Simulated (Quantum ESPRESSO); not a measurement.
## Carriers in Sr2SeS (invented, CuAu-ordered zincblende type)

Aim: where do the bands of Sr2SeS (invented, CuAu-ordered zincblende type) have their extrema, how heavy are electrons and holes, and what Seebeck coefficient follows?

Calculated with Quantum ESPRESSO 7.5; DFT LDA, scalar-relativistic, plane waves, GBRV ultrasoft pseudopotentials.

Most raw output is cut from this account.

## Step 1: Set-up

Symmetry: P-4m2, No. 115, tetragonal system. Conventional cell: a = 4.940 Å, b = 4.940 Å, c = 6.986 Å, α = 90.00°, β = 90.00°, γ = 90.00°. Nearest to S lie 4 Sr at 3.02 Å. Nearest to Se lie 4 Sr at 3.02 Å. Sr has 2 S at 3.02 Å and 2 Se at 3.02 Å nearest. Farther neighbours and most contacts between anions are not listed.

As a file:

```cif
data_structure
_symmetry_space_group_name_H-M 'P 1'
_symmetry_Int_Tables_number 1
_cell_length_a 4.9398
_cell_length_b 4.9398
_cell_length_c 6.9859
_cell_angle_alpha 90.000
_cell_angle_beta 90.000
_cell_angle_gamma 90.000
_cell_volume 170.47
loop_
_atom_site_label
_atom_site_type_symbol
_atom_site_fract_x
_atom_site_fract_y
_atom_site_fract_z
_atom_site_occupancy
S1 S 0.00000 0.00000 0.00000 1
Se2 Se 0.50000 0.50000 0.50000 1
Sr3 Sr 0.00000 0.50000 0.25000 1
Sr4 Sr 0.50000 0.00000 0.75000 1
```

## Step 2: A first look on a coarse mesh

A cheap first run: it tells metal from semiconductor and sets the mesh and the occupations of what follows.

probe.in

```
 &control
    calculation='scf',
    prefix='x',
    outdir='./tmp',
    pseudo_dir='./pseudo',
    tprnfor=.true.,
    tstress=.true.,
    verbosity='high',
 /
 &system
    ibrav=0,
    nat=4,
    ntyp=3,
    ecutwfc=40.0,
    ecutrho=240.0,
    occupations='smearing',
    smearing='gaussian',
    degauss=0.01,
 /
 &electrons
    conv_thr=1.0d-07,
    mixing_beta=0.7,
    electron_maxstep=100,
 /
ATOMIC_SPECIES
 S      32.0600  S.upf
 Se     78.9710  Se.upf
 Sr     87.6200  Sr.upf
CELL_PARAMETERS angstrom
     4.939800000    0.000000000    0.000000000
     0.000000000    4.939800000    0.000000000
     0.000000000    0.000000000    6.985940000
ATOMIC_POSITIONS crystal
 S      0.000000000   0.000000000   0.000000000
 Se     0.500000000   0.500000000   0.500000000
 Sr     0.000000000   0.500000000   0.250000000
 Sr     0.500000000   0.000000000   0.750000000
K_POINTS automatic
 4 4 4 0 0 0
```

The run is started by

```bash
$ OMP_NUM_THREADS=1 mpirun -n 4 pw.x -nk 4 -in probe.in > probe.out
```

Wall time 15 s (4 MPI ranks of Arm Neoverse V1, shared host); peak memory 0.15 GiB.

A gap read on the k-mesh alone can miss the band edges.

Numbers from this step:

| Property | Result |
| --- | --- |
| free energy | -2832.7337 eV |
| energy per atom | -708.1834 eV |
| volume per atom | 42.62 Å³ |
| pressure | -3.839 GPa |
| gap on the ground-state mesh | 2.379 eV |

Force by atom:

| atom | x (eV/Å) | y (eV/Å) | z (eV/Å) | size |
| --- | --- | --- | --- | --- |
| S1 | 0.000 | 0.000 | 0.000 | 0.000 |
| Se2 | 0.000 | 0.000 | 0.000 | 0.000 |
| Sr3 | 0.000 | 0.000 | -0.445 | 0.445 |
| Sr4 | 0.000 | 0.000 | 0.445 | 0.445 |

The cell starts stretched (-3.8 GPa), and the mesh shows a gap of 2.38 eV.

## Step 3: Relaxation

Gaps and masses hang on the geometry, which is therefore relaxed at this level first.

relax.in

```
 &control
    calculation='vc-relax',
    prefix='x',
    outdir='./tmp',
    pseudo_dir='./pseudo',
    tprnfor=.true.,
    tstress=.true.,
    forc_conv_thr=2.0d-05,
    etot_conv_thr=1.0d-07,
    nstep=40,
 /
 &system
    ibrav=0,
    nat=4,
    ntyp=3,
    ecutwfc=40.0,
    ecutrho=240.0,
    occupations='fixed',
    nbnd=18,
 /
 &electrons
    conv_thr=1.0d-11,
    mixing_beta=0.7,
    electron_maxstep=100,
 /
 &ions
 /
 &cell
    press_conv_thr=0.1,
 /
ATOMIC_SPECIES
 S      32.0600  S.upf
 Se     78.9710  Se.upf
 Sr     87.6200  Sr.upf
CELL_PARAMETERS angstrom
     4.939800000    0.000000000    0.000000000
     0.000000000    4.939800000    0.000000000
     0.000000000    0.000000000    6.985940000
ATOMIC_POSITIONS crystal
 S      0.000000000   0.000000000   0.000000000
 Se     0.500000000   0.500000000   0.500000000
 Sr     0.000000000   0.500000000   0.250000000
 Sr     0.500000000   0.000000000   0.750000000
K_POINTS automatic
 6 6 4 0 0 0
```

The run is started by

```bash
$ OMP_NUM_THREADS=1 mpirun -n 4 pw.x -nk 4 -in relax.in > relax.out
```

Elapsed: 3.8 min, on 4 MPI ranks; peak memory 0.16 GiB; 15 min of CPU time.

The steps of the relaxation:

| step | energy less that of the first step (eV) | largest force (eV/Å) | volume (Å³) |
| --- | --- | --- | --- |
| 1 | 0.0000 | 0.4439 | 170.47 |
| 2 | -0.0833 | 0.4116 | 167.16 |
| 3 | -0.1906 | 0.3553 | 162.28 |
| 4 | -0.3073 | 0.2513 | 155.15 |
| 5 | -0.3645 | 0.0410 | 144.86 |
| 6 | -0.3663 | 0.0650 | 146.40 |
| 7 | -0.3664 | 0.0542 | 146.37 |
| 8 | -0.3666 | 0.0377 | 146.40 |
| 9 | -0.3668 | 0.0131 | 146.47 |
| 10 | -0.3668 | 0.0000 | 146.51 |
| 11 | -0.3668 | 0.0000 | 146.51 |
| 12 | -0.3645 | 0.0001 | 146.51 |

| conventional cell, symmetrised | before | after | change |
| --- | --- | --- | --- |
| a (Å) | 4.940 | 4.696 | -4.9 % |
| b (Å) | 4.940 | 4.696 | -4.9 % |
| c (Å) | 6.986 | 6.644 | -4.9 % |
| volume (Å³/atom) | 42.62 | 36.63 | -14.1 % |

The atoms that moved most (Å, as changes of fractional coordinates times the final cell):

| atom | dx | dy | dz | length |
| --- | --- | --- | --- | --- |
| Sr4 | 0.000 | 0.000 | 0.080 | 0.080 |
| Sr3 | 0.000 | 0.000 | -0.080 | 0.080 |

Final coordinates:

```cif
data_structure
_symmetry_space_group_name_H-M 'P 1'
_symmetry_Int_Tables_number 1
_cell_length_a 4.6960
_cell_length_b 4.6960
_cell_length_c 6.6439
_cell_angle_alpha 90.000
_cell_angle_beta 90.000
_cell_angle_gamma 90.000
_cell_volume 146.51
loop_
_atom_site_label
_atom_site_type_symbol
_atom_site_fract_x
_atom_site_fract_y
_atom_site_fract_z
_atom_site_occupancy
S1 S 0.00000 0.00000 0.00000 1
Se2 Se 0.50000 0.50000 0.50000 1
Sr3 Sr 0.00000 0.50000 0.23792 1
Sr4 Sr 0.50000 0.00000 0.76208 1
```

Numbers from this step:

- free energy: -2833.0988 eV
- energy per atom: -708.2747 eV
- volume per atom: 36.63 Å³
- pressure: -0.01533 GPa
- gap on the ground-state mesh: 2.596 eV

The relaxation ends with a largest force of 1.1e-4 eV/Å.

## Step 4: Ground state

The self-consistent density of the unstrained cell, on which its band runs build.

scf.in

```
 &control
    calculation='scf',
    prefix='x',
    outdir='./tmp',
    pseudo_dir='./pseudo',
    tprnfor=.true.,
    tstress=.true.,
 /
 &system
    ibrav=0,
    nat=4,
    ntyp=3,
    ecutwfc=40.0,
    ecutrho=240.0,
    occupations='fixed',
    nbnd=18,
 /
 &electrons
    conv_thr=1.0d-12,
    mixing_beta=0.7,
    electron_maxstep=100,
 /
ATOMIC_SPECIES
 S      32.0600  S.upf
 Se     78.9710  Se.upf
 Sr     87.6200  Sr.upf
CELL_PARAMETERS angstrom
     4.695997704    0.000000000    0.000000000
     0.000000000    4.695997704    0.000000000
     0.000000000    0.000000000    6.643879119
ATOMIC_POSITIONS crystal
 S      0.000000000   0.000000000   0.000000000
 Se     0.500000000   0.500000000   0.500000000
 Sr     0.000000000   0.500000000   0.237916305
 Sr     0.500000000   0.000000000   0.762083695
K_POINTS automatic
 6 6 4 0 0 0
```

The run is started by

```bash
$ OMP_NUM_THREADS=1 mpirun -n 4 pw.x -nk 4 -in scf.in > scf.out
```

The job ended after 28 s (4 MPI ranks; peak memory 0.14 GiB; 1.9 min of CPU time).

At this level the gap is 2.60 eV on the k-mesh of the self-consistent run, which can miss the band edges.

## Step 5: Bands over the whole zone

A mesh of 12×12×10 points at fixed density shows where the extrema lie and feeds the interpolation.

nscf.in, as its differences from scf.in of step 4:

```diff
@@ -1,3 +1,4 @@
  &control
-    calculation='scf',
+  verbosity = 'high'
+    calculation='nscf',
     prefix='x',
@@ -5,6 +6,5 @@
     pseudo_dir='./pseudo',
-    tprnfor=.true.,
-    tstress=.true.,
  /
  &system
+  nbnd = 26
     ibrav=0,
@@ -15,5 +15,6 @@
     occupations='fixed',
-    nbnd=18,
  /
  &electrons
+  diago_full_acc = .true.
+  diago_thr_init = 1.0d-9
     conv_thr=1.0d-12,
@@ -36,2 +37,2 @@
 K_POINTS automatic
- 6 6 4 0 0 0
+ 12 12 10 0 0 0
```

The run is started by

```bash
$ OMP_NUM_THREADS=1 mpirun -n 4 pw.x -nk 4 -in nscf.in > nscf.out
```

Wall time 98 s (4 MPI ranks); peak memory 0.1 GiB.

This step gave:

```yaml
gap_on_the_band_mesh: 2.596 eV
```

## Step 6: Bands along a path

Eigenvalues along a path through the zone show the dispersion between the points of the mesh.

A path through the symmetry points, for the eye.

bands.in, as its differences from nscf.in of step 5:

```diff
@@ -2,3 +2,3 @@
   verbosity = 'high'
-    calculation='nscf',
+    calculation='bands',
     prefix='x',
@@ -36,3 +36,12 @@
  Sr     0.500000000   0.000000000   0.762083695
-K_POINTS automatic
- 12 12 10 0 0 0
+K_POINTS crystal
+ 75
+   0.000000000  0.000000000  0.000000000 1
+   0.000000000  0.062500000  0.000000000 1
+   0.000000000  0.125000000  0.000000000 1
+   0.000000000  0.187500000  0.000000000 1
+   0.000000000  0.250000000  0.000000000 1
+   0.000000000  0.312500000  0.000000000 1
+   0.000000000  0.375000000  0.000000000 1
+   0.000000000  0.437500000  0.000000000 1
+      [... 67 more points cut here ...]
```

The run is started by

```bash
$ OMP_NUM_THREADS=1 mpirun -n 4 pw.x -nk 4 -in bands.in > bands.out
```

It took 42 s on 4 MPI ranks; peak memory 0.1 GiB.

The electronic bands at the labelled points (eV, zero at the Fermi or highest occupied level of the dense run; v1 is the highest filled band, c1 the lowest empty one):

| point | v4 | v3 | v2 | v1 | c1 | c2 | c3 | c4 |
| --- | --- | --- | --- | --- | --- | --- | --- | --- |
| Γ | -0.55 | -0.49 | 0.00 | 0.00 | 2.60 | 3.37 | 4.94 | 5.62 |
| halfway | -0.50 | -0.42 | -0.39 | -0.03 | 3.37 | 3.85 | 5.05 | 5.11 |
| X | -0.61 | -0.49 | -0.46 | -0.07 | 4.18 | 4.63 | 4.94 | 5.23 |
| halfway | -0.38 | -0.28 | -0.20 | -0.07 | 3.53 | 3.78 | 4.98 | 5.13 |
| M | -0.12 | -0.07 | -0.07 | -0.03 | 3.24 | 3.42 | 4.93 | 4.93 |
| halfway | -0.77 | -0.30 | -0.26 | -0.07 | 3.38 | 4.02 | 4.83 | 4.90 |
| Γ | -0.55 | -0.49 | 0.00 | 0.00 | 2.60 | 3.37 | 4.94 | 5.62 |
| halfway | -0.51 | -0.51 | -0.06 | -0.06 | 3.19 | 3.54 | 5.12 | 5.30 |
| Z | -0.47 | -0.47 | -0.12 | -0.12 | 3.94 | 4.01 | 4.71 | 4.98 |
| halfway | -0.47 | -0.43 | -0.31 | -0.11 | 4.38 | 4.53 | 4.89 | 5.11 |
| R | -0.48 | -0.32 | -0.28 | -0.11 | 4.80 | 5.01 | 5.35 | 5.52 |
| halfway | -0.69 | -0.41 | -0.23 | -0.17 | 3.92 | 4.21 | 5.03 | 5.08 |
| A | -0.66 | -0.66 | -0.14 | -0.03 | 3.34 | 3.54 | 4.86 | 4.86 |
| halfway | -0.66 | -0.42 | -0.29 | -0.22 | 4.25 | 4.58 | 5.04 | 5.06 |
| Z | -0.47 | -0.47 | -0.12 | -0.12 | 3.94 | 4.01 | 4.71 | 4.98 |
| jump to X | -0.61 | -0.49 | -0.46 | -0.07 | 4.18 | 4.63 | 4.94 | 5.23 |
| halfway | -0.47 | -0.44 | -0.38 | -0.09 | 4.41 | 4.82 | 5.21 | 5.38 |
| R | -0.48 | -0.32 | -0.28 | -0.11 | 4.80 | 5.01 | 5.35 | 5.52 |
| jump to M | -0.12 | -0.07 | -0.07 | -0.03 | 3.24 | 3.42 | 4.93 | 4.93 |
| halfway | -0.28 | -0.28 | -0.13 | -0.03 | 3.29 | 3.48 | 4.89 | 4.89 |
| A | -0.66 | -0.66 | -0.14 | -0.03 | 3.34 | 3.54 | 4.86 | 4.86 |

On this path the gap is direct, 2.60 eV, with the valence top at Γ and the conduction bottom at Γ.

## Step 7: Curvature at the band edges

The curvature is taken from levels at small steps around each extremum, in 13 directions and at two step lengths.

bands.in, as its differences from that of step 6:

```diff
@@ -37,11 +37,11 @@
 K_POINTS crystal
- 75
+ 212
    0.000000000  0.000000000  0.000000000 1
-   0.000000000  0.062500000  0.000000000 1
-   0.000000000  0.125000000  0.000000000 1
-   0.000000000  0.187500000  0.000000000 1
-   0.000000000  0.250000000  0.000000000 1
-   0.000000000  0.312500000  0.000000000 1
-   0.000000000  0.375000000  0.000000000 1
-   0.000000000  0.437500000  0.000000000 1
-      [... 67 more points cut here ...]
+   0.005979130  0.000000000  0.000000000 1
+   0.000000000  0.005979130  0.000000000 1
+   0.000000000  0.000000000  0.008459250 1
+   0.004227883  0.004227883  0.000000000 1
+   0.004227883 -0.004227883  0.000000000 1
+   0.004227883  0.000000000  0.005981593 1
+   0.004227883  0.000000000 -0.005981593 1
+      [... 204 more points cut here ...]
```

Run time: 2 min. Hardware: 4 MPI ranks; peak memory 0.1 GiB.

This step gave:

- gap: 2.596 eV
- least direct gap at the extrema: 2.596 eV

Principal masses from central differences at 0.008 and 0.03 1/Å; none where several bands meet, where no mass tensor could be fitted or where the gap at the point is too small for a parabola; 0.04 and 0.08 1/Å away from Γ, extrapolated to zero step, since the plane-wave count jumps with k. Band extrema:

| band | point | k1 | k2 | k3 | valleys in the zone | degeneracy | E - E_VBM (eV) | direct gap there (eV) | m1 (m_e) | m2 (m_e) | m3 (m_e) | DOS mass of one valley (m_e) | conductivity mass (m_e) | non-parabolicity (1/eV) |
| --- | --- | --- | --- | --- | --- | --- | --- | --- | --- | --- | --- | --- | --- | --- |
| conduction | Γ | 0 | 0 | 0 | 1 | 1 | 2.596 | 2.596 | 0.313 | 0.336 | 0.336 | 0.328 | 0.328 | - |
| conduction | M | -0.5 | -0.5 | 0 | 1 | 1 | 3.24 | 3.264 | 2.49 | 2.49 | 3.48 | 2.78 | 2.75 | - |
| valence | Γ | 0 | 0 | 0 | 1 | 2 | 0 | 2.596 | - | - | - | - | - | - |
| valence | M | -0.5 | -0.5 | 0 | 1 | 1 | -0.0246 | 3.264 | 1.55 | 1.55 | 60.8 | 5.27 | 2.3 | - |

Cartesian directions of the cell. Directional masses, by row:

| band | point | branch from the edge | offset from the edge (eV) | m along 100 (m_e) | m along 010 (m_e) | m along 001 (m_e) | m along 110 (m_e) | m along 101 (m_e) | m along 011 (m_e) | m along 111 (m_e) |
| --- | --- | --- | --- | --- | --- | --- | --- | --- | --- | --- |
| conduction | Γ | 1 | 0 | 0.336 | 0.336 | 0.313 | 0.336 | 0.324 | 0.324 | 0.328 |
| conduction | M | 1 | 0 | 2.49 | 2.49 | 3.48 | 2.49 | 2.9 | 2.9 | 2.75 |
| valence | Γ | 1 | 0 | 10.2 | 10.2 | 3.28 | 3.28 | 4.96 | 4.96 | 3.27 |
| valence | Γ | 2 | 0 | 0.809 | 0.809 | 3.28 | 0.974 | 1.3 | 1.3 | 1.27 |
| valence | M | 1 | 0 | 1.54 | 1.54 | 53.4 | 1.55 | 3.03 | 3.03 | 2.3 |
| valence | M | 2 | 0.0401 | 9.69 | 9.69 | 0.896 | 37.7 | 1.63 | 1.63 | 2.56 |
| valence | M | 3 | 0.0401 | 3.61 | 3.61 | 0.896 | 2.81 | 1.44 | 1.44 | 1.64 |

Band alignment, in eV, zero at the valence-band maximum:

|  | energy (eV) |
| --- | --- |
| conduction Γ | 2.60 |
| conduction M | 3.24 |
| valence Γ | 0.00 |
| valence Γ | 0.00 |
| valence M | -0.03 |
| valence M | -0.07 |
| valence M | -0.07 |

The refined gap is 2.596 eV, within a few meV of the value on the ground-state mesh.

(Part 1 of 2 ends here.)

[Launcher and loader lines and one remark on files are left out of these logs.]

[Logs are printed without paths, hosts, clocks, repeated set-up lines and the standing remarks that a program may print on its own settings, such as how far it seeks lower states.]

[Hosts, paths, dates, database ids (printed as entryN), source tags and the programs' standing remarks are cut or masked in the printed files.]
